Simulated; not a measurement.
## Cu(100): dipole of the cell against applied field, fitted and tested on a withheld row

System: Cu(100), 9 Cu in the cell. Cell as run: a = 2.553, b = 2.553, c = 32.440 Å, angles 90.0, 90.0, 90.0°, 9 atoms. From the study “How Cu(100) screens a field”.

Method: plane-wave DFT, LDA, built-in PAW; screening of a field by a metal slab. The program's warnings: xc potential rough in thin density. The atoms are held at bulk positions with the tabulated experimental lattice constant.

Results; the value marked ? is withheld:

| applied field (V/Å) | dipole of the cell (e·Å) |
| --- | --- |
| -0.2 | -0.1258 |
| -0.1 | -0.0629 |
| -0.05 | -0.0314 |
| 0 | 0.0000 |
| 0.05 | ? |
| 0.1 | 0.0629 |
| 0.2 | 0.1258 |
| 0.4 | 0.2517 |

Choose a law, fit it, and give the withheld dipole of the cell (applied field = 0.05 V/Å).

**Law.** In a weak field the induced dipole is proportional to the field, so the points should lie on a straight line whose intercept is the permanent dipole. In symbols, p = c0 + c1 F, with dipole of the cell in e·Å.

**Fit.** Least squares on 7 rows: the means are 0.05 for F and 0.0314714 for the value; the sums about the means are Sxx = 0.245 and Sxy = 0.154135. So c1 = Sxy/Sxx = 0.629122 and c0 = 0.0314714 − c1 × 0.05 = 1.5306e-5.

| applied field (V/Å) | computed | fit | computed − fit |
| --- | --- | --- | --- |
| -0.2 | -0.1258 | -0.12581 | 0.00001 |
| -0.1 | -0.0629 | -0.06290 | 0.00000 |
| -0.05 | -0.0314 | -0.03144 | 0.00004 |
| 0 | 0.0000 | 0.00002 | -0.00002 |
| 0.1 | 0.0629 | 0.06293 | -0.00003 |
| 0.2 | 0.1258 | 0.12584 | -0.00004 |
| 0.4 | 0.2517 | 0.25166 | 0.00004 |

The slope, 0.629 e Å²/V, is the response of the cell; times 14.40 eV Å it is a polarisability volume α of 9.06 Å³. Over the cell's area of 6.516 Å², 4πα/A = 17.5 Å, which in a slab model is d (1 − 1/ε).

**Prediction.** At applied field = 0.05 V/Å the law predicts 0.03147 e·Å. The computed value is 0.0314 e·Å, within one unit of its last digit of the prediction. The row lies between fitted rows, so this is an interpolation. The miss is of the size of the rounding of the printed values.

Wall times in the study that this comes from, which may hold more runs than are used here (SCF, LDA, Cu, 9 atoms, k-mesh 20×20×1, cutoff 420 eV): 8 runs, 77 to 97 s each, on 4 threads of Arm Neoverse V1, shared host.

[Hosts, paths, dates, database ids (printed as entryN), source tags and the programs' standing remarks are cut or masked in the printed files.]

[Maps of the electrostatic potential energy from the program leave out the sawtooth potential of an applied field or a dipole correction, so their vacuum need not be flat; planar profiles and work functions include it.]
